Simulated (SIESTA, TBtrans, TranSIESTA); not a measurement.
# Green-function transport: 3 layers of MgO(001) between W(100) leads (relaxed at zero bias, lead layers held)

Which level of theory is enough for the transmission of 3 layers of MgO(001) between W(100) leads (relaxed at zero bias, lead layers held)? The current runs along the third cell vector; the first and last atoms are layers of the leads.

Method: PBE, numerical atomic orbitals (DZP), PseudoDojo norm-conserving files converted to PSML; other levels are named step by step, in the first sound run; inputs show where later runs differ, in SIESTA 5.4.2, TranSIESTA 5.4.2 and TBtrans 5.4.2.

## Step 1: The structure

The cell holds 19 atoms: 13 W, 3 O and 3 Mg. Its edges and angles: a = 3.180 Å, b = 3.180 Å, c = 27.580 Å, α = 90.0°, β = 90.0°, γ = 90.0°. Regions: left electrode layer, 4 atoms (4 W); scattering region, 11 atoms (5 W, 3 O and 3 Mg); right electrode layer, 4 atoms (4 W). The structure's axis is c.

## Step 2: Relaxing the channel

The cell was put together by a script, and a conductance hangs on how the channel binds, so the channel relaxes first, in a cell of fixed length. The input lists the atoms that are held; the electrode layers are among them, since they must match the electrode run.

RELAX.fdf reads:

```
SystemLabel RELAX
NumberOfAtoms 19
NumberOfSpecies 3
%block ChemicalSpeciesLabel
  1 74 W
  2 8 O
  3 12 Mg
%endblock ChemicalSpeciesLabel
LatticeConstant 1.0 Ang
%block LatticeVectors
  3.180000 0.000000 0.000000
  0.000000 3.180000 0.000000
  0.000000 0.000000 27.580000
%endblock LatticeVectors
AtomicCoordinatesFormat Ang
%block AtomicCoordinatesAndAtomicSpecies
  0.000000 0.000000 0.795000 1
  1.590000 1.590000 2.385000 1
  0.000000 0.000000 3.975000 1
  1.590000 1.590000 5.565000 1
  0.000000 0.000000 7.155000 1
  1.590000 1.590000 8.745000 1
  1.590000 1.590000 10.945000 2
  0.000000 0.000000 10.945000 3
  0.000000 0.000000 12.995000 2
  1.590000 1.590000 12.995000 3
  1.590000 1.590000 15.045000 2
  0.000000 0.000000 15.045000 3
  1.590000 1.590000 17.245000 1
  0.000000 0.000000 18.835000 1
  1.590000 1.590000 20.425000 1
  0.000000 0.000000 22.015000 1
  1.590000 1.590000 23.605000 1
  0.000000 0.000000 25.195000 1
  1.590000 1.590000 26.785000 1
%endblock AtomicCoordinatesAndAtomicSpecies
XC.Functional GGA
XC.Authors PBE
PAO.BasisSize DZP
PAO.EnergyShift 0.01 Ry
PAO.SplitNorm 0.15
Mesh.Cutoff 250 Ry
ElectronicTemperature 800 K
Spin non-polarized
MaxSCFIterations 70
SCF.MustConverge true
SCF.DM.Tolerance 0.001
SCF.H.Tolerance 0.01 eV
SCF.Mixer.Method Pulay
SCF.Mixer.Weight 0.05
SCF.Mixer.History 10
WriteMullikenPop 1
%block kgrid.MonkhorstPack
  6 0 0 0.0
  0 6 0 0.0
  0 0 2 0.0
%endblock kgrid.MonkhorstPack
Diag.ParallelOverK true
MD.TypeOfRun Broyden
MD.Steps 16
MD.MaxForceTol 0.08 eV/Ang
MD.MaxDispl 0.15 Ang
Geometry.Must.Converge false
WriteForces true
WriteMDXmol true
%block Geometry.Constraints
  atom [1 -- 4]
  atom [16 -- 19]
%endblock Geometry.Constraints
```

Launch:

```
$ OMP_NUM_THREADS=1 mpirun -n 4 siesta RELAX.fdf > relax.out
```

The program printed:

```text
[set-up: chosen lines alone; mixer, timer, moment and ruler lines and repeats of a warning are left out throughout]
                           *  WELCOME TO SIESTA  *
reinit: Reading from file RELAX.fdf
reinit: System Label: RELAX
Semicore shell(s) with  8 electrons included in the valence for W
Semicore shell(s) with  8 electrons included in the valence for Mg
%block PAO.Basis                 # Define Basis set
# WARNING: This information might be incomplete!
W                     5                    # Species label, number of l-shells
 n=5   0   1                         # n, l, Nzeta
   2.777
   1.000
 n=6   0   2                         # n, l, Nzeta
   6.681      4.937
   1.000      1.000
 n=5   1   1                         # n, l, Nzeta
   3.293
   1.000
 n=6   1   1                         # n, l, Nzeta
   6.681
   1.000
 n=5   2   2                         # n, l, Nzeta
   5.647      3.913
   1.000      1.000
O                     2                    # Species label, number of l-shells
 n=2   0   2                         # n, l, Nzeta
   3.532      2.299
   1.000      1.000
 n=2   1   2 P   1                   # n, l, Nzeta, Polarization, NzetaPol
   4.300      2.782
   1.000      1.000
Mg                    4                    # Species label, number of l-shells
 n=2   0   1                         # n, l, Nzeta
   2.332
   1.000
 n=3   0   2                         # n, l, Nzeta
   7.124      5.248
   1.000      1.000
 n=2   1   1                         # n, l, Nzeta
   2.593
   1.000
 n=3   1   1                         # n, l, Nzeta
   7.124
   1.000
%endblock PAO.Basis
siesta: System type = bulk
initatomlists: Number of atoms, orbitals, and projectors:     19   313   479
redata: Spin configuration                          = none
redata: Mesh Cutoff                                 =   250.0000 Ry
redata: Max. number of SCF Iter                     =       70
Total number of electrons:   230.000000
siesta: k-grid: Number of k-points = 46
  [ 1 -- 4 ]
  [ 16 -- 19 ]
                        Begin Broyden opt. move =      0
Attempting to read DM from file... Failed...
InitMesh: MESH = 32 x 32 x 270 = 276480
InitMesh: Mesh cutoff (required, used) =   250.000   264.875 Ry
[...]
iscf     Eharris(eV)        E_KS(eV)     FreeEng(eV)     dDmax    Ef(eV) dHmax(eV)
   scf:    1   -32917.871877   -32995.514768   -32995.673008  1.197538 -2.277812 33.746479
   scf:    2   -32114.787797   -32746.020753   -32746.181708  0.522595 -2.215871115.472822
   scf:    3   -32928.873622   -33006.879855   -33007.039661  0.482486 -2.388991 21.757808
   scf:    4   -33019.488845   -33013.940160   -33014.091183  0.050313 -2.504764 12.399457
   scf:    5   -33021.306423   -33018.761739   -33018.909503  0.082942 -2.669435  6.189664
   scf:    6   -33019.920263   -33019.755796   -33019.906198  0.085397 -2.743758  8.099795
   scf:    7   -33021.409830   -33020.982217   -33021.132684  0.078231 -2.818444  6.224295
   scf:    8   -33021.670454   -33021.851499   -33022.002031  0.075901 -2.906043  2.384233
   scf:    9   -33021.977011   -33021.925997   -33022.075936  0.006538 -2.921012  1.362653
   scf:   10   -33021.987740   -33021.964527   -33022.114257  0.009328 -2.937501  0.938460
   scf:   11   -33022.013036   -33021.996522   -33022.146420  0.015493 -2.962416  0.858419
   scf:   12   -33022.023373   -33022.016931   -33022.166918  0.014514 -2.984961  0.260176
[... 107 or more further cycles, with the geometry moves between them ...]
   scf:    2    28619.330303   -12520.439532   -12520.669595  2.812469 -1.720664**********
   scf:    3   -33128.114838   -33022.155863   -33022.318272  2.809980 -3.108753  2.807698
   scf:    4   -33022.230989   -33022.242823   -33022.405085  0.008892 -3.108939  1.847606
   scf:    5   -33022.292523   -33022.273313   -33022.435249  0.003208 -3.109284  1.250961
   scf:    6   -33022.287420   -33022.280740   -33022.442622  0.000670 -3.109124  1.034273
   scf:    7   -33022.290900   -33022.286108   -33022.447974  0.000628 -3.108721  0.881452
   scf:    8   -33022.303445   -33022.297696   -33022.459674  0.002204 -3.104170  0.294083
   scf:    9   -33022.299413   -33022.298851   -33022.460883  0.000768 -3.102543  0.093158
mix: Pulay -- inversion failed, > SVD [rank/size] 3 / 8
   scf:   10   -33022.299032   -33022.298952   -33022.460966  0.000118 -3.102461  0.061755
   scf:   11   -33022.299019   -33022.298992   -33022.461003  0.000125 -3.102351  0.049151
   scf:   12   -33022.299046   -33022.299023   -33022.461026  0.000424 -3.101738  0.031183
   scf:   13   -33022.299037   -33022.299039   -33022.461043  0.000125 -3.101472  0.001955
SCF Convergence by DM+H criterion
max |DM_out - DM_in|         :     0.0001248594
max |H_out - H_in|      (eV) :     0.0019547784
SCF cycle converged after 13 iterations
[...]
siesta: E_KS(eV) =           -33022.2990
[...]
Max    0.055213    constrained
[...]
outcoor: Relaxed atomic coordinates (Ang):
[...]
siesta: Final energy (eV):
siesta:  Band Struct. =   -7343.963545
siesta:       Kinetic =   10831.534152
siesta:       Hartree =    6160.336942
siesta:         Edftu =       0.000000
siesta:       Eso     =       0.000000
siesta:    Ext. field =       0.000000
siesta:         Exch. =   -6393.346259
siesta:         Corr. =    -452.723475
siesta:     Bulk bias =       0.000000
siesta:   Exch.-corr. =   -6846.069734
siesta:  Ion-electron =  -25243.335596
siesta:       Ion-ion =  -17924.764803
siesta:       Ekinion =       0.000000
siesta: D3 dispersion =       0.000000
siesta:         Total =  -33022.299039
siesta:         Fermi =      -3.101472
siesta: Atomic forces (eV/Ang):
siesta:      1   -0.000000    0.000000    0.138448
siesta:      2    0.000000   -0.000000   -0.136997
siesta:      3    0.000000    0.000000    0.468461
siesta:      4    0.000000   -0.000000    0.039073
siesta:      5   -0.000000    0.000000   -0.036722
siesta:      6    0.000000   -0.000000   -0.014404
siesta:      7    0.000000    0.000000   -0.055213
siesta:      8   -0.000000   -0.000000   -0.039587
siesta:      9   -0.000000    0.000000   -0.034450
siesta:     10    0.000002    0.000000   -0.000541
siesta:     11    0.000000    0.000000   -0.016869
siesta:     12    0.000001   -0.000000   -0.002875
siesta:     13   -0.000000    0.000000    0.017742
siesta:     14    0.000000    0.000000    0.003026
siesta:     15    0.000000   -0.000000    0.004484
siesta:     16   -0.000000    0.000000   -0.486289
siesta:     17   -0.000000    0.000000    0.075235
siesta:     18   -0.000000    0.000000   -0.077894
siesta:     19    0.000000   -0.000000   -0.030404
siesta: ----------------------------------------
siesta:    Tot    0.000002    0.000001   -0.185777
[...]
WARNING: BASIS_ENTHALPY and BASIS_HARRIS_ENTHALPY files are deprecated. They will be removed in future releases.
[...]
Mulliken Atomic Populations:
Atom #   charge [q] valence [e]  Species
     1    -0.006222   14.006222  W
     2     0.002161   13.997839  W
     3    -0.018479   14.018479  W
     4     0.017308   13.982692  W
     5    -0.019712   14.019712  W
     6     0.166709   13.833291  W
     7    -0.705608    6.705608  O
     8     0.538015    9.461985  Mg
     9    -0.763617    6.763617  O
    10     0.806140    9.193860  Mg
    11    -0.702068    6.702068  O
    12     0.539971    9.460029  Mg
    13     0.170200   13.829800  W
    14    -0.020623   14.020623  W
    15     0.015610   13.984390  W
    16    -0.014808   14.014808  W
    17    -0.000573   14.000573  W
    18    -0.005008   14.005008  W
    19     0.000605   13.999395  W
--------------------
 Total     0.000000
[...]
Job completed
Job completed
```

Elapsed: 4.5 min, on 4 MPI ranks of Arm Neoverse V2, shared host; peak memory 1 GiB.

Relaxation path:

| step | energy less that of the first step (eV) |
| --- | --- |
| 1 | 0.0000 |
| 2 | -0.1593 |
| 3 | -0.2352 |
| 4 | -0.2563 |
| 5 | -0.2666 |
| 6 | -0.2761 |
| 7 | -0.2762 |

The atoms that moved most (Å):

| atom | dx | dy | dz | length |
| --- | --- | --- | --- | --- |
| Mg8 | 0.000 | 0.000 | -0.121 | 0.121 |
| Mg12 | 0.000 | 0.000 | 0.094 | 0.094 |
| W14 | 0.000 | 0.000 | -0.073 | 0.073 |
| W5 | 0.000 | 0.000 | 0.070 | 0.070 |
| W6 | 0.000 | 0.000 | -0.055 | 0.055 |
| W13 | 0.000 | 0.000 | 0.044 | 0.044 |
| O7 | 0.000 | 0.000 | -0.021 | 0.021 |
| Mg10 | 0.000 | 0.000 | -0.014 | 0.014 |

The relaxed structure:

```xyz
19
Lattice="3.1800 0.0000 0.0000 0.0000 3.1800 0.0000 0.0000 0.0000 27.5800" Properties=species:S:1:pos:R:3 pbc="T T T"
W     0.0000    0.0000    0.7950
W     1.5900    1.5900    2.3850
W     0.0000    0.0000    3.9750
W     1.5900    1.5900    5.5650
W     0.0000    0.0000    7.2255
W     1.5900    1.5900    8.6897
O     1.5900    1.5900   10.9235
Mg    0.0000    0.0000   10.8239
O     0.0000    0.0000   12.9871
Mg    1.5900    1.5900   12.9808
O     1.5900    1.5900   15.0527
Mg    0.0000    0.0000   15.1391
W     1.5900    1.5900   17.2891
W     0.0000    0.0000   18.7617
W     1.5900    1.5900   20.4196
W     0.0000    0.0000   22.0150
W     1.5900    1.5900   23.6050
W     0.0000    0.0000   25.1950
W     1.5900    1.5900   26.7850
```

This step gave:

| Property | Result |
| --- | --- |
| free energy | -33022.4610 eV |
| Fermi energy | -3.101 eV |
| orbitals | 313 |
| largest force component on a free atom | 0.05521 eV/Å |
| geometry steps | 8 |

The path lists 7 of the run's 8 geometries; the energy of the last one is missing from the table. From the first geometry to the last the energy changes by -0.277 eV.

## Step 3: The electrode

This step: PBE, numerical atomic orbitals (DZP), PseudoDojo norm-conserving files converted to PSML; periodic bulk run (SIESTA 5.4.2).

System of this step: principal layer of the lead. Symmetry: Im-3m, No. 229, cubic system. Conventional cell: a = 3.180 Å, b = 3.180 Å, c = 3.180 Å, α = 90.00°, β = 90.00°, γ = 90.00°. Nearest to W lie 8 W at 2.75 Å.

The half-infinite leads enter through self-energies, which come from the Hamiltonian of one bulk principal layer. This run also gives the lead's Fermi level, to which the junction is matched.

ELEC.fdf reads:

```
SystemLabel ELEC
NumberOfAtoms 4
NumberOfSpecies 3
%block ChemicalSpeciesLabel
  1 74 W
  2 8 O
  3 12 Mg
%endblock ChemicalSpeciesLabel
LatticeConstant 1.0 Ang
%block LatticeVectors
  3.180000 0.000000 0.000000
  0.000000 3.180000 0.000000
  0.000000 0.000000 6.360000
%endblock LatticeVectors
AtomicCoordinatesFormat Ang
%block AtomicCoordinatesAndAtomicSpecies
  0.000000 0.000000 0.795000 1
  1.590000 1.590000 2.385000 1
  0.000000 0.000000 3.975000 1
  1.590000 1.590000 5.565000 1
%endblock AtomicCoordinatesAndAtomicSpecies
XC.Functional GGA
XC.Authors PBE
PAO.BasisSize DZP
PAO.EnergyShift 0.01 Ry
PAO.SplitNorm 0.15
Mesh.Cutoff 300 Ry
ElectronicTemperature 300 K
Spin non-polarized
MaxSCFIterations 200
SCF.MustConverge true
SCF.DM.Tolerance 0.0001
SCF.H.Tolerance 0.001 eV
SCF.Mixer.Method Pulay
SCF.Mixer.Weight 0.05
SCF.Mixer.History 10
WriteMullikenPop 1
%block kgrid.MonkhorstPack
  8 0 0 0.0
  0 8 0 0.0
  0 0 16 0.0
%endblock kgrid.MonkhorstPack
Diag.ParallelOverK true
TS.HS.Save true
TS.DE.Save true
```

Launch:

```
$ OMP_NUM_THREADS=1 mpirun -n 4 siesta ELEC.fdf > dzp.lead.out
```

The program printed:

```text
[set-up: chosen lines alone; mixer, timer, moment and ruler lines and repeats of a warning are left out throughout]
                           *  WELCOME TO SIESTA  *
reinit: Reading from file ELEC.fdf
reinit: System Label: ELEC
Semicore shell(s) with  8 electrons included in the valence for W
Semicore shell(s) with  8 electrons included in the valence for Mg
%block PAO.Basis                 # Define Basis set
# WARNING: This information might be incomplete!
W                     5                    # Species label, number of l-shells
 n=5   0   1                         # n, l, Nzeta
   2.777
   1.000
 n=6   0   2                         # n, l, Nzeta
   6.681      4.937
   1.000      1.000
 n=5   1   1                         # n, l, Nzeta
   3.293
   1.000
 n=6   1   1                         # n, l, Nzeta
   6.681
   1.000
 n=5   2   2                         # n, l, Nzeta
   5.647      3.913
   1.000      1.000
O                     2                    # Species label, number of l-shells
 n=2   0   2                         # n, l, Nzeta
   3.532      2.299
   1.000      1.000
 n=2   1   2 P   1                   # n, l, Nzeta, Polarization, NzetaPol
   4.300      2.782
   1.000      1.000
Mg                    4                    # Species label, number of l-shells
 n=2   0   1                         # n, l, Nzeta
   2.332
   1.000
 n=3   0   2                         # n, l, Nzeta
   7.124      5.248
   1.000      1.000
 n=2   1   1                         # n, l, Nzeta
   2.593
   1.000
 n=3   1   1                         # n, l, Nzeta
   7.124
   1.000
%endblock PAO.Basis
siesta: System type = bulk
initatomlists: Number of atoms, orbitals, and projectors:      4    76   128
redata: Spin configuration                          = none
redata: Mesh Cutoff                                 =   300.0000 Ry
redata: Max. number of SCF Iter                     =      200
Total number of electrons:    56.000000
siesta: k-grid: Number of k-points = 552
Attempting to read DM from file... Failed...
InitMesh: MESH = 36 x 36 x 72 = 93312
InitMesh: Mesh cutoff (required, used) =   300.000   354.203 Ry
[...]
iscf     Eharris(eV)        E_KS(eV)     FreeEng(eV)     dDmax    Ef(eV) dHmax(eV)
   scf:    1    -8237.980318    -8250.429054    -8250.434503  1.042018 -1.916821  5.310573
   scf:    2    -8251.131238    -8250.782731    -8250.788325  0.024526 -1.990809  4.900711
   scf:    3    -8254.076432    -8252.821178    -8252.827722  0.252686 -2.903565  0.051881
   scf:    4    -8252.821133    -8252.821765    -8252.828299  0.008638 -2.871505  0.130220
   scf:    5    -8252.823413    -8252.822672    -8252.829188  0.009992 -2.898932  0.016207
   scf:    6    -8252.822678    -8252.822675    -8252.829191  0.000231 -2.899549  0.014236
   scf:    7    -8252.822702    -8252.822692    -8252.829206  0.000664 -2.903744  0.000433
mix: Pulay -- inversion failed, > SVD [rank/size] 3 / 6
   scf:    8    -8252.822692    -8252.822692    -8252.829206  0.000024 -2.903667  0.000176
SCF Convergence by DM+H criterion
max |DM_out - DM_in|         :     0.0000240705
max |H_out - H_in|      (eV) :     0.0001758609
SCF cycle converged after 8 iterations
[...]
siesta: E_KS(eV) =            -8252.8227
[...]
Max    0.000000    constrained
[...]
siesta: Final energy (eV):
siesta:  Band Struct. =   -1764.155990
siesta:       Kinetic =    2203.807089
siesta:       Hartree =     878.227386
siesta:         Edftu =       0.000000
siesta:       Eso     =       0.000000
siesta:    Ext. field =       0.000000
siesta:         Exch. =   -1679.857785
siesta:         Corr. =    -122.058382
siesta:     Bulk bias =       0.000000
siesta:   Exch.-corr. =   -1801.916167
siesta:  Ion-electron =   -4484.755586
siesta:       Ion-ion =   -5048.185414
siesta:       Ekinion =       0.000000
siesta: D3 dispersion =       0.000000
siesta:         Total =   -8252.822692
siesta:         Fermi =      -2.903667
[...]
WARNING: BASIS_ENTHALPY and BASIS_HARRIS_ENTHALPY files are deprecated. They will be removed in future releases.
[...]
Mulliken Atomic Populations:
Atom #   charge [q] valence [e]  Species
     1    -0.000000   14.000000  W
     2    -0.000000   14.000000  W
     3     0.000000   14.000000  W
     4     0.000000   14.000000  W
--------------------
 Total     0.000000
[...]
Job completed
Job completed
```

Run time: 11 s. Hardware: 4 MPI ranks; peak memory 0.76 GiB.

Numbers from this step:

```
free energy                                    : -8252.8292 eV
Fermi energy                                   : -2.904 eV
orbitals                                       : 76
largest coupling past the next principal layer : 0 eV
```

SIESTA lists orbital radii in bohr. The longest on the lead's atoms, 6.68 bohr, is 3.54 Å, so two such orbitals overlap up to 7.07 Å; the nearest atoms of layers two apart are 8.26 Å apart. The projectors of the pseudopotentials let the Hamiltonian reach a little farther than the overlap.

The open system couples each principal layer to its neighbours alone. The stored Hamiltonian has no element past the next layer.

[end of part 1 of 4]

[Logs are printed without paths, hosts, clocks, repeated set-up lines and the standing remarks that a program may print on its own settings, such as how far it seeks lower states.]

[Hosts, paths, dates, database ids (printed as entryN), source tags and the programs' standing remarks are cut or masked in the printed files.]

[The hand estimate by Mott's formula is printed only where it lies within 25 % of the full integral.]
